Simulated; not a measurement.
# Simulated STM of Co(0001)-(2x2)-K surface alloy

What would an STM show on Co(0001)-(2x2)-K surface alloy at several biases?

Method: plane-wave DFT, PBEsol, built-in PAW, in the first sound run; inputs show where later runs differ.

**1. Starting point**

The cell holds 16 atoms: 15 Co and 1 K. Its edges and angles: a = 5.020 Å, b = 5.020 Å, c = 24.639 Å, α = 90.0°, β = 90.0°, γ = 60.0°. Vacuum lies along c.

**2. Relaxing the slab**

The structure is relaxed first, because levels and dipoles at a surface follow the positions of the outer atoms.

input.yaml reads:

```yaml
crystal:
  lattice:
    - [5.02, 0.0, 0.0]
    - [2.51, 4.347447527, 0.0]
    - [0.0, 0.0, 24.63883]
  atoms:
    - { symbol: Co, position: [0.33333333, 0.33333333, 0.3449839136], spin: 1.7 }
    - { symbol: Co, position: [0.33333333, 0.83333333, 0.3449839136], spin: 1.7 }
    - { symbol: Co, position: [0.83333333, 0.33333333, 0.3449839136], spin: 1.7 }
    - { symbol: Co, position: [0.83333333, 0.83333333, 0.3449839136], spin: 1.7 }
    - { symbol: Co, position: [0.0, 0.0, 0.4276018788], spin: 1.7 }
    - { symbol: Co, position: [0.0, 0.5, 0.4276018788], spin: 1.7 }
    - { symbol: Co, position: [0.5, 0.0, 0.4276018788], spin: 1.7 }
    - { symbol: Co, position: [0.5, 0.5, 0.4276018788], spin: 1.7 }
    - { symbol: Co, position: [0.33333333, 0.33333333, 0.510219844], spin: 1.7 }
    - { symbol: Co, position: [0.33333333, 0.83333333, 0.510219844], spin: 1.7 }
    - { symbol: Co, position: [0.83333333, 0.33333333, 0.510219844], spin: 1.7 }
    - { symbol: Co, position: [0.83333333, 0.83333333, 0.510219844], spin: 1.7 }
    - { symbol: Co, position: [0.0, 0.0, 0.5928378093], spin: 1.7 }
    - { symbol: Co, position: [0.0, 0.5, 0.5928378093], spin: 1.7 }
    - { symbol: Co, position: [0.5, 0.0, 0.5928378093], spin: 1.7 }
    - { symbol: K, position: [0.5, 0.5, 0.6550160864] }
magnetization:
  spin_polarized: true
kpoints:
  mp_grid: { grid: [7, 7, 1] }
hamiltonian:
  xc: pbesol
scf:
  occupations: { method: fermi_dirac, width: 0.1 }
  convergence: { dr2_threshold: 1.0e-08 }
efield:
  axis: 3
  dipole_correction: true
  ramp_position: 0.97
  ramp_width: 0.06
relax:
  f_tol: 0.015
  max_steps: 90
  constraints: [{ sites: [0, 1, 2, 3, 4, 5, 6, 7] }]
output:
  write_potential: true
  write_density: true
  volumetric_format: npy
```

Command:

```bash
$ dft run input.yaml --threads 4 --pin off --max-ram 12288MiB --backend cpu --events-out ev --progress --plain --runs-dir out
```

Numbers of over 12 decimals in the logs are rounded to 6 here.

What it wrote:

```text
Engine: dft, aarch64-unknown-linux-gnu
Pseudopotentials: kind: paw
Pseudopotential: Co, paw, valence charge 17, recommended cutoff 420 eV (normal), Co.paw
Pseudopotential: K, paw, valence charge 9, recommended cutoff 420 eV (normal), K.paw
Functional definition: PBEsol
  exchange = pbesol_x
  correlation = pbesol_c
Crystal: 16 atoms, lattice volume = 537.722 Å³
Basis set: ecut = 420 eV, 10577 PW (Γ), exchange–correlation on 72×72×360 points (8 copies of the dense FFT grid, shifted against one another)
Bands: 174, of which v1, the nominal top of the filled ones, is band 132 counted from 1 (131 counted from 0)
Symmetry: 6 space group operations
k-points: 8 of 49 (time reversal used)
Non-local potential: Co, projectors of the file, l = 0: 3, l = 1: 2, l = 2: 3, l = 3: 1
Non-local potential: K, projectors of the file, l = 0: 3, l = 1: 2, l = 2: 2
PAW form: soft (Blöchl's): semilocal exchange-correlation on the pseudo side does not see the compensation charge
PAW frozen core: Co, regenerated for the run's functional, and the local potential with it (the file was generated under x = pbe(κ = 0.804, μ = 0.219515), c = pbe(β = 0.066725))
PAW frozen core: K, regenerated for the run's functional, and the local potential with it (the file was generated under x = pbe(κ = 0.804, μ = 0.219515), c = pbe(β = 0.066725))
PAW one-centre angular grid: Co, 590 points (default); XC on 64 Gauss nodes
PAW one-centre angular grid: K, 110 points (default); XC on 64 Gauss nodes
Initial density: superposition of atomic densities (neutral atoms: chi_scale 0, normalization atom)
Starting moments: Σ|m| = 25.5 μB on 15 of 16 sites
Initial wavefunctions: pseudopotential atomic-orbital guess
Functional: x = pbesol(κ = 0.804, μ = 0.123457), c = pbesol(β = 0.046)
SCF iter   1: F=—  HF=-77897.569625 eV  |F-HF|=—  |Δ(HF+E_count)|=         —  Δρ=4.84e-2 (↑1.37e-2 ↓4.84e-2)  dr2=2.51e1  dr2_m=2.40e0  M=25.728 μB ∫|m|=26.411 μB  β_m=1.00  ethr=3.10e-3  p=-0.000 e·Å  D=-5.65e-7 V/Å  ΔV_dip=0.00 eV  dr2_dipole=2.01e-1  V_vac-E_F(+/−)=7.48/7.48 eV  ⟨swp⟩=8.9  Hψ=13711  notcnv=0  defer=204
Mixer restart at iter 1: flushing history
efield: sawtooth ramp at fractional position 0.9700 (set: `efield.ramp_position`, or a place that a band, a saddle search or an elastic batch's reference lends), width 0.0600; the density the first Hamiltonian is built on has a dipole p = -0.000 e·Å; the dipole correction subtracts the counter field D = -5.65e-7 V/Å, which shifts the + side's vacuum level by +0.00 eV against the − side's; the planar-averaged density in the ramp window peaks in size at 1.4e-5 e/Å³
preconditioner: auto → LDOS  [metal: Δε(μ)=0.017 eV  Ē_g=7.351 eV  σ=0.100 eV  W_gap=0.04  n_scr=108 (ndim 8)  ℏωp=19.2 eV  f_vac=0.585  D(μ)=20.46/eV (n_scr^D=164)]
spin=Collinear: LDOS preconditioning applied to the charge; magnetization (m = ρ↑ − ρ↓) channel mixes plain (no charge-response kernel on spin).
SCF iter   2: F=—  HF=-77894.020272 eV  |F-HF|=—  |Δ(HF+E_count)|=    3.55e0  Δρ=1.12e-2 (↑1.12e-2 ↓7.77e-3)  dr2=2.88e0  dr2_m=2.59e-1  M=25.809 μB ∫|m|=27.354 μB  β_m=0.34  ethr=3.10e-3  p=0.136 e·Å  D=4.58e-2 V/Å  ΔV_dip=-1.13 eV  dr2_dipole=1.66e-2  V_vac-E_F(+/−)=5.48/6.61 eV  ⟨swp⟩=2.4  Hψ=4691  notcnv=0  defer=264
density mixer auto → msr1: a metal under ldos (density of states about μ 3.04 of a free-electron gas's, 108 screened modes)
SCF iter   3: F=—  HF=-77898.783035 eV  |F-HF|=—  |Δ(HF+E_count)|=    4.76e0  Δρ=5.50e-3 (↑4.29e-3 ↓5.50e-3)  dr2=7.05e-1  dr2_m=6.00e-2  M=25.794 μB ∫|m|=27.630 μB  β_m=0.47  ethr=1.09e-3  p=0.245 e·Å  D=8.23e-2 V/Å  ΔV_dip=-2.03 eV  dr2_dipole=2.42e-4  V_vac-E_F(+/−)=4.00/6.03 eV  ⟨swp⟩=2.9  Hψ=4601  notcnv=0  defer=269
SCF iter   4: F=—  HF=-77902.318087 eV  |F-HF|=—  |Δ(HF+E_count)|=    3.54e0  Δρ=3.39e-3 (↑3.08e-3 ↓3.39e-3)  dr2=1.97e-1  dr2_m=1.74e-2  M=25.671 μB ∫|m|=27.899 μB  β_m=0.62  ethr=2.67e-4  p=0.350 e·Å  D=1.18e-1 V/Å  ΔV_dip=-2.90 eV  dr2_dipole=2.57e-2  V_vac-E_F(+/−)=2.52/5.42 eV  ⟨swp⟩=3.1  Hψ=4455  notcnv=0  defer=266
SCF iter   5: F=—  HF=-77902.997123 eV  |F-HF|=—  |Δ(HF+E_count)|=         —  Δρ=1.58e-3 (↑1.53e-3 ↓1.58e-3)  dr2=3.31e-2  dr2_m=3.92e-3  M=25.535 μB ∫|m|=27.862 μB  β_m=0.62  ethr=7.47e-5  p=0.350 e·Å  D=1.18e-1 V/Å  ΔV_dip=-2.90 eV  dr2_dipole=2.88e-4  V_vac-E_F(+/−)=2.31/5.21 eV  ⟨swp⟩=2.9  Hψ=5824  notcnv=0  defer=261
SCF iter   6: F=—  HF=-77903.035377 eV  |F-HF|=—  |Δ(HF+E_count)|=   3.83e-2  Δρ=7.42e-4 (↑7.42e-4 ↓7.42e-4)  dr2=8.06e-3  dr2_m=7.42e-4  M=25.454 μB ∫|m|=27.827 μB  β_m=0.66  ethr=1.25e-5  p=0.344 e·Å  D=1.16e-1 V/Å  ΔV_dip=-2.85 eV  dr2_dipole=5.91e-4  V_vac-E_F(+/−)=2.32/5.17 eV  ⟨swp⟩=2.2  Hψ=4410  notcnv=0  defer=259
SCF iter   7: F=—  HF=-77903.038470 eV  |F-HF|=—  |Δ(HF+E_count)|=   3.09e-3  Δρ=5.11e-4 (↑4.95e-4 ↓5.11e-4)  dr2=3.79e-3  dr2_m=1.99e-4  M=25.426 μB ∫|m|=27.823 μB  β_m=0.67  ethr=3.05e-6  p=0.340 e·Å  D=1.14e-1 V/Å  ΔV_dip=-2.82 eV  dr2_dipole=4.75e-6  V_vac-E_F(+/−)=2.33/5.14 eV  ⟨swp⟩=2.0  Hψ=4109  notcnv=0  defer=259
SCF iter   8: F=—  HF=-77903.041092 eV  |F-HF|=—  |Δ(HF+E_count)|=   2.62e-3  Δρ=1.85e-4 (↑1.85e-4 ↓1.01e-4)  dr2=3.04e-4  dr2_m=3.49e-5  M=25.396 μB ∫|m|=27.815 μB  β_m=0.64  ethr=1.44e-6  p=0.337 e·Å  D=1.13e-1 V/Å  ΔV_dip=-2.79 eV  dr2_dipole=4.38e-5  V_vac-E_F(+/−)=2.32/5.11 eV  ⟨swp⟩=2.4  Hψ=4925  notcnv=0  defer=260
SCF iter   9: F=—  HF=-77903.041118 eV  |F-HF|=—  |Δ(HF+E_count)|=   2.62e-5  Δρ=6.06e-5 (↑5.25e-5 ↓6.06e-5)  dr2=4.23e-5  dr2_m=8.60e-6  M=25.387 μB ∫|m|=27.814 μB  β_m=0.65  ethr=1.15e-7  p=0.336 e·Å  D=1.13e-1 V/Å  ΔV_dip=-2.78 eV  dr2_dipole=1.13e-6  V_vac-E_F(+/−)=2.32/5.11 eV  ⟨swp⟩=3.0  Hψ=5113  notcnv=0  defer=260
SCF iter  10: F=—  HF=-77903.041127 eV  |F-HF|=—  |Δ(HF+E_count)|=   9.10e-6  Δρ=3.59e-5 (↑3.59e-5 ↓2.94e-5)  dr2=1.75e-5  dr2_m=9.61e-7  M=25.384 μB ∫|m|=27.814 μB  β_m=0.56  ethr=1.60e-8  p=0.335 e·Å  D=1.13e-1 V/Å  ΔV_dip=-2.78 eV  dr2_dipole=2.11e-6  V_vac-E_F(+/−)=2.32/5.10 eV  ⟨swp⟩=2.5  Hψ=4706  notcnv=0  defer=260
SCF iter  11: F=—  HF=-77903.041124 eV  |F-HF|=—  |Δ(HF+E_count)|=   2.74e-6  Δρ=1.28e-5 (↑9.65e-6 ↓1.28e-5)  dr2=4.32e-7  dr2_m=4.53e-7  M=25.383 μB ∫|m|=27.815 μB  β_m=0.75  ethr=6.62e-9  p=0.335 e·Å  D=1.13e-1 V/Å  ΔV_dip=-2.78 eV  dr2_dipole=2.08e-8  V_vac-E_F(+/−)=2.32/5.10 eV  ⟨swp⟩=2.0  Hψ=3841  notcnv=0  defer=260
[...]
SCF iter   7: F=—  HF=-77903.802186 eV  |F-HF|=—  |Δ(HF+E_count)|=   1.36e-7  Δρ=5.40e-6 (↑5.40e-6 ↓3.51e-6)  dr2=1.20e-6  dr2_m=3.65e-8  M=25.093 μB ∫|m|=27.473 μB  β_m=0.63  ethr=6.07e-10  p=0.407 e·Å  D=1.37e-1 V/Å  ΔV_dip=-3.37 eV  dr2_dipole=4.44e-7  V_vac-E_F(+/−)=1.73/5.10 eV  ⟨swp⟩=2.4  Hψ=4566  notcnv=0  defer=223
SCF iter   8: F=—  HF=-77903.802186 eV  |F-HF|=—  |Δ(HF+E_count)|=   1.23e-8  Δρ=2.03e-6 (↑2.03e-6 ↓1.40e-6)  dr2=7.02e-8  dr2_m=5.03e-9  M=25.093 μB ∫|m|=27.473 μB  β_m=0.55  ethr=4.54e-10  p=0.407 e·Å  D=1.37e-1 V/Å  ΔV_dip=-3.37 eV  dr2_dipole=1.09e-8  V_vac-E_F(+/−)=1.73/5.11 eV  ⟨swp⟩=2.0  Hψ=3514  notcnv=0  defer=223
SCF iter   9: F=—  HF=-77903.802186 eV  |F-HF|=—  |Δ(HF+E_count)|=   1.04e-8  Δρ=6.24e-7 (↑6.24e-7 ↓4.32e-7)  dr2=1.87e-9  dr2_m=1.09e-9  M=25.093 μB ∫|m|=27.473 μB  β_m=0.66  ethr=2.66e-11  p=0.407 e·Å  D=1.37e-1 V/Å  ΔV_dip=-3.37 eV  dr2_dipole=4.86e-12  V_vac-E_F(+/−)=1.73/5.11 eV  ⟨swp⟩=2.2  Hψ=4167  notcnv=0  defer=223
SCF iter  10: F=—  HF=-77903.802186 eV  |F-HF|=—  |Δ(HF+E_count)|=   1.55e-8  Δρ=1.24e-6 (↑5.17e-7 ↓1.24e-6)  dr2=1.65e-8  dr2_m=1.49e-9  M=25.093 μB ∫|m|=27.473 μB  β_m=0.55  ethr=1.00e-12  p=0.407 e·Å  D=1.37e-1 V/Å  ΔV_dip=-3.37 eV  dr2_dipole=2.40e-9  V_vac-E_F(+/−)=1.73/5.11 eV  ⟨swp⟩=3.1  Hψ=6381  notcnv=0  defer=223
SCF iter  11: F=—  HF=-77903.802186 eV  |F-HF|=—  |Δ(HF+E_count)|=  1.16e-10  Δρ=1.21e-6 (↑2.28e-7 ↓1.21e-6)  dr2=1.46e-8  dr2_m=1.50e-9  M=25.093 μB ∫|m|=27.473 μB  β_m=0.54  ethr=1.00e-12  p=0.407 e·Å  D=1.37e-1 V/Å  ΔV_dip=-3.37 eV  dr2_dipole=2.21e-9  V_vac-E_F(+/−)=1.73/5.11 eV  ⟨swp⟩=2.3  Hψ=4840  notcnv=0  defer=223
SCF iter  12: F=-77903.802186 eV  HF=-77903.802186 eV  |F-HF|=1.69e-9  |Δ(HF+E_count)|=  2.47e-10  Δρ=5.64e-7 (↑4.17e-8 ↓5.64e-7)  dr2=2.18e-9  dr2_m=3.98e-10  M=25.093 μB ∫|m|=27.473 μB  ethr=1.00e-12  p=0.407 e·Å  D=1.37e-1 V/Å  ΔV_dip=-3.37 eV  dr2_dipole=8.89e-11  V_vac-E_F(+/−)=1.73/5.11 eV  ⟨swp⟩=6.0  Hψ=13514  notcnv=0
SCF 5 converged in 12 iterations: F = -77903.802186 eV  dr2 = 2.18e-9
relax step   5: F+E_penalty+E_count = -77903.80218612 eV  Δ(F+E_penalty+E_count) = -5.856e-4 eV  max|allowed force component| = 6.293e-3 eV/Å  Δτ_max = 0.0158 Å  (12 SCF iters, accepted)
NSCF: frozen V_eff on 8 k-points
the band table was solved once a step of the walk had ended and its energy, with any forces and stress, was formed, with the checks that follow a solve (12868 applications of the Hamiltonian). They found nothing against the state; the energy, forces and stress were not computed again (output.eigenvalues in the input reference)
WARN: The output density's exchange-correlation potential varies sharply where the density is thin. Do not read a vacuum level from v_tot or v_xc, or from such a field of the output density. On a cell that repeats whose density bears no net charge and no dipole along the vacuum's axis use v_es (v_loc + v_h of the components); under efield.dipole_correction with no amplitude use v_es + v_field, which holds any externa [...]
SCF converged after 12 iterations
Magnetization: 25.0932 μB (144.5466 up, 119.4534 down)
Absolute magnetization: 27.4806 μB (∫|ρ↑−ρ↓|, with the PAW one-centre terms)
Spin contamination: 0.5479 ħ² per cell (⟨S²⟩ above its minimum at these occupations)
Per-site moments (μB) at R_I (Å): [(1.796830, 1.030734), (1.796830, 1.030734), (1.796830, 1.030734), (1.808671, 1.030734), (1.728856, 0.994386), (1.728856, 0.994386), (1.728856, 0.994386), (1.666628, 1.004465), (1.724287, 0.964385), (1.724287, 0.964385), (1.724287, 0.964385), (1.537828, 0.984635), (1.759871, 0.964385), (1.759871, 0.964385), (1.759871, 0.964385), (-0.018849, 1.353692)]
Free energy (F): -77903.802186 eV
Harris-Foulkes:  -77903.802186 eV  (|F-HF|=1.69e-9)
Internal energy: -77903.235086 eV  (E = F + TS)
E sigma→0 (E₀):  -77903.518636 eV
Entropy (-TS):   -0.567100 eV (-35.444 meV/atom)
Fermi energy:    3.810227 eV
Dipole field:    D = 0.136881 V/Å  (p = 0.406761 e·Å, saw-weighted, corrected)
Work function:   Φ+ = 1.7324 eV   Φ− = 5.1051 eV
Levels:          The Fermi level and band energies are counted from a zero that moves with the ramp; work functions are not
--- Per-component energies (eV) ---
  E_band       = -7531.113988
  E_kinetic    = 7044.060195
  E_local      = -591466.139736  (includes V_loc(G=0)·N_el)
  E_nonlocal   = 6871.325718
  E_hartree    = 290278.999261
  E_xc         = -2484.308801
  E_vxc        = -3210.695993  (∫ρ·V_xc dr)
  E_paw        = -23014.712791  (= ΣΔE_a)
  E_vpaw       = -7358.894693  (= ΣTr[D̂ρ^β])
  E_aug_tail   = 0.000874  (compensation charges beyond the density's cutoff)
  E_efield     = 0.027839  (sawtooth field / dipole correction)
  E_vefield    = 31.240499  (∫n·V_field dr)
  E_ewald      = 234864.578179
  E_core_change = 2.934174  (= ΣΔE_core)
  E_smearing   = -0.567100  (= −TS)
  E_closure    = -0.000000  (closes the sum)
  Σ components = -77903.802186   (vs F -77903.802186, Δ=0.00e0)
--- Forces (eV/Å), atoms counted from 1 ---
  atom   1  Co     0.00251824     0.00145390     0.75521958
  atom   2  Co     0.00000000    -0.00290781     0.75521958
  atom   3  Co    -0.00251824     0.00145390     0.75521958
  atom   4  Co     0.00000000    -0.00000000     0.66472785
  atom   5  Co     0.12515763     0.07225979    -0.66933513
  atom   6  Co    -0.00000000    -0.14451958    -0.66933513
  atom   7  Co    -0.12515763     0.07225979    -0.66933513
  atom   8  Co    -0.00000000     0.00000000    -0.91495110
  atom   9  Co     0.00545008     0.00314661    -0.00155582
  atom  10  Co    -0.00000000    -0.00629321    -0.00155582
  atom  11  Co    -0.00545008     0.00314661    -0.00155582
  atom  12  Co     0.00000000    -0.00000000     0.00559328
  atom  13  Co     0.00521441     0.00301054    -0.00455653
  atom  14  Co     0.00000000    -0.00602108    -0.00455653
  atom  15  Co    -0.00521441     0.00301054    -0.00455653
  atom  16  K     -0.00000000    -0.00000000     0.00526251
  max |Σ_I F_I| component: 5.11e-5 eV/Å
--- Band table (eV; the first three rows and the last of 16) ---
  k-point 0 ↑: bands = [... 128 lower, 2.9225, 2.9225, 3.0337, 3.0632, 3.0632, 3.1160, 3.1292, 3.1292, ... 38 higher]
  k-point 1 ↑: bands = [... 128 lower, 2.8808, 2.9106, 2.9139, 2.9357, 2.9689, 3.0031, 3.0073, 3.0456, ... 38 higher]
  k-point 2 ↑: bands = [... 128 lower, 2.6459, 2.7305, 2.7345, 2.7926, 2.8077, 2.8552, 2.8832, 2.9040, ... 38 higher]
  k-point 7 ↓: bands = [... 128 lower, 4.3673, 4.4804, 4.4951, 4.5282, 4.5496, 4.5653, 4.6186, 4.7031, ... 38 higher]
--- Relaxed structure (5 steps of the walk, 5 accepted, 0 SCFs on fresh bases) ---
  F+E_penalty+E_count = -77903.80218612 eV   max|allowed force component| = 6.293e-3 eV/Å
  atoms:
    - { symbol: Co, position: [0.333333, 0.333333, 0.3449839136] }
    - { symbol: Co, position: [0.333333, 0.833333, 0.3449839136] }
    - { symbol: Co, position: [0.833333, 0.333333, 0.3449839136] }
    - { symbol: Co, position: [0.833333, 0.833333, 0.3449839136] }
    - { symbol: Co, position: [-1.8503717008154228e-17, -1.8503717008154225e-17, 0.427602] }
    - { symbol: Co, position: [2.7755575615628914e-17, 0.500000, 0.427602] }
    - { symbol: Co, position: [0.500000, -1.8503717008154225e-17, 0.427602] }
    - { symbol: Co, position: [0.500000, 0.500000, 0.427602] }
    - { symbol: Co, position: [0.337537, 0.337537, 0.508103] }
    - { symbol: Co, position: [0.337537, 0.824926, 0.508103] }
    - { symbol: Co, position: [0.824926, 0.337537, 0.508103] }
    - { symbol: Co, position: [0.833333, 0.833333, 0.505788] }
    - { symbol: Co, position: [0.00199212, 0.00199212, 0.582229] }
    - { symbol: Co, position: [0.00199212, 0.496016, 0.582229] }
    - { symbol: Co, position: [0.496016, 0.00199212, 0.582229] }
    - { symbol: K, position: [0.500000, 0.500000, 0.668029] }
```

Wall time 6.7 min (4 threads of Arm Neoverse V1, shared host); peak memory 2.5 GiB.

Step by step:

```
step  energy less that of the first step (eV)  largest force component (eV/Å)
   1                                   0.0000                          1.4506
   2                                  -0.5273                          0.8785
   3                                  -0.7477                          0.2048
   4                                  -0.7605                          0.0470
   5                                  -0.7611                          0.0063
```

The run keeps the 6 symmetry operations that it works with, so distortions that break them were not tested.

The atoms that moved most (Å):

```
atom      dx      dy      dz  length
 K16   0.000   0.000   0.321   0.321
Co13   0.015   0.009  -0.261   0.262
Co14   0.000  -0.017  -0.261   0.262
Co15  -0.015   0.009  -0.261   0.262
Co12   0.000   0.000  -0.109   0.109
 Co9   0.032   0.018  -0.052   0.064
Co10   0.000  -0.037  -0.052   0.064
Co11  -0.032   0.018  -0.052   0.064
```

Numbers from this step:

```yaml
energy_at_zero_smearing: -77903.5186 eV
total_moment: 25.09 μB
work_function_upper_face: 1.732 eV
work_function_lower_face: 5.105 eV
dipole_along_the_normal: 0.4068 e·Å
step_between_the_vacuum_levels: -3.373 eV
```

Site moment by atom:

```
atom  site moment (μB)
 Co1              1.80
 Co2              1.80
 Co3              1.80
 Co4              1.81
 Co5              1.73
 Co6              1.73
 Co7              1.73
 Co8              1.67
 Co9              1.72
Co10              1.72
Co11              1.72
Co12              1.54
Co13              1.76
Co14              1.76
Co15              1.76
 K16             -0.02
```

The relaxation took 5 steps and lowered the energy by 0.76 eV; the largest force on the free atoms ends at 0.0063 eV/Å.

The work function of the upper face is 1.73 eV.

(Part 1 of 3 ends here.)

[Logs are printed without paths, hosts, clocks, repeated set-up lines and the standing remarks that a program may print on its own settings, such as how far it seeks lower states.]

[Hosts, paths, dates, database ids (printed as entryN), source tags and the programs' standing remarks are cut or masked in the printed files.]
